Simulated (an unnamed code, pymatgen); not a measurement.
# Fe2CuP2, a series: Cu on site 1 exchanged with Fe on site 2

Space group I4/mmm (no. 139), a = 2.6445 Å, c = 17.2915 Å.

| site | atom | x | y | z |
| --- | --- | --- | --- | --- |
| 2a | Cu | 0 | 0 | 0 |
| 4e | Fe | 0 | 0 | 0.3013 |
| 4e | P | 1/2 | 1/2 | 0.3714 |

The structure is made up (other elements in a known structure type) and was relaxed with DFT (PBEsol) in that symmetry; it need not be stable.

Calculated pattern (pymatgen): kinematic powder X-ray diffraction, neutral independent atoms without anomalous dispersion, Lorentz-polarisation factor of an unpolarised beam without monochromator, no thermal factor.

Radiation: Cu Kα (mean) X-rays, λ = 1.54184 Å; lines of intensity 0.1 or more. Sites are counted in the order of the table. The series: Cu on site 1 exchanged with Fe on site 2. At x = 0.5 the mixed sites hold 0.5 Cu, 0.5 Fe (multiplicity 2); 0.75 Fe, 0.25 Cu (multiplicity 4), and the other members scale with x.

The cell is held, so positions stay and only intensities move (strongest line of each pattern = 100).

```csv
2θ (°),hkl,x = 0,0.02,0.2,0.5
10.23,002,32.6,33.2,38.8,49.0
20.55,004,9.2,9.1,8.6,7.7
31.03,006,34.5,34.4,33.9,33.1
34.30,101,40.3,40.0,37.6,33.7
37.42,103,83.8,83.8,83.7,83.5
41.79,008,0.9,0.8,0.7,0.4
43.06,105,27.7,28.0,30.6,35.4
48.70,110,78.7,78.8,79.1,79.7
49.90,112,1.7,1.8,2.3,3.3
50.56,107,100.0,100.0,100.0,100.0
52.95,0 0 10,14.8,14.8,14.8,14.9
53.38,114,3.4,3.4,3.2,2.9
58.87,116,19.9,19.8,19.5,18.9
59.47,109,7.6,7.5,7.1,6.3
64.69,0 0 12,1.5,1.5,1.7,1.9
66.07,118,0.9,0.9,0.7,0.4
69.57,1 0 11,0.7,0.7,0.9,1.1
71.33,200,23.1,23.1,23.2,23.4
72.29,202,0.5,0.5,0.7,1.0
74.78,1 1 10,19.0,19.0,19.1,19.2
75.14,204,1.0,1.0,0.9,0.8
77.24,0 0 14,1.9,1.9,1.8,1.7
79.81,206,7.6,7.6,7.5,7.3
```

Among lines that reach an intensity of 2 and stay in both lists, at x = 0.5 112 rises most in proportion (1.7 to 3.3) and 101 falls most (40.3 to 33.7). Each list is scaled to its own strongest line, so a change of that line moves all others; ratios of lines are what counts.

The contrast between Cu and Fe is 3 electrons for X-rays and 1.73 fm for neutrons (7.718 and 9.45 fm).

Q: Read x from I(112) = 2.44, I(101) = 36.93.

The ratio I(112)/I(101) runs 0.043 at 0, 0.045 at 0.02, 0.061 at 0.2, 0.097 at 0.5. The sample's 0.066 interpolates to 0.252 on a logarithmic scale of the ratio; the value used was 0.25.

The same ends with neutrons of λ = 1.225 Å (no thermal factor), 2θ from 0° to 65°, the lines of either list (24 at most); a dash means under 0.1:

```csv
2θ (°),hkl,x = 0,0.5
8.12,002,35.5,22.5
16.29,004,1.1,1.6
24.54,006,16.3,17.3
27.10,101,16.8,21.1
29.53,103,44.4,44.7
32.92,008,0.1,0.4
33.90,105,43.7,35.0
38.24,110,77.3,76.3
39.16,112,6.7,4.3
39.67,107,100.0,100.0
41.49,0 0 10,14.4,14.3
41.82,114,0.7,1.1
45.97,116,20.5,21.7
46.41,109,6.3,7.9
50.31,0 0 12,4.7,3.8
51.33,118,0.2,0.8
53.91,1 0 11,4.6,3.3
55.19,200,41.2,40.7
55.89,202,3.7,2.3
57.69,1 1 10,33.3,32.9
57.95,204,0.4,0.6
59.46,0 0 14,2.9,3.1
61.28,206,12.9,13.7
62.06,1 0 13,18.8,18.8
```

Measured cost of this study's runs, whether or not they are used above (Fe2CuP2), all on 4 threads of Arm Neoverse V2, shared host:

| program | run | level | atoms | k-mesh | cutoff | runs | wall time |
| --- | --- | --- | --- | --- | --- | --- | --- |
| pymatgen | X-ray powder pattern | – | – | – | – | 5 | 1.2 s each |
| pymatgen | neutron powder pattern | – | – | – | – | 2 | 1.2 s each |
| unnamed code | cell relaxation | PBEsol, spin-polarised | 5 | 12×12×12 | 420 eV | 1 | 5.7 min |

[Logs are printed without paths, hosts, clocks, repeated set-up lines and the standing remarks that a program may print on its own settings, such as how far it seeks lower states.]

[A formula made up here can match a known compound.]
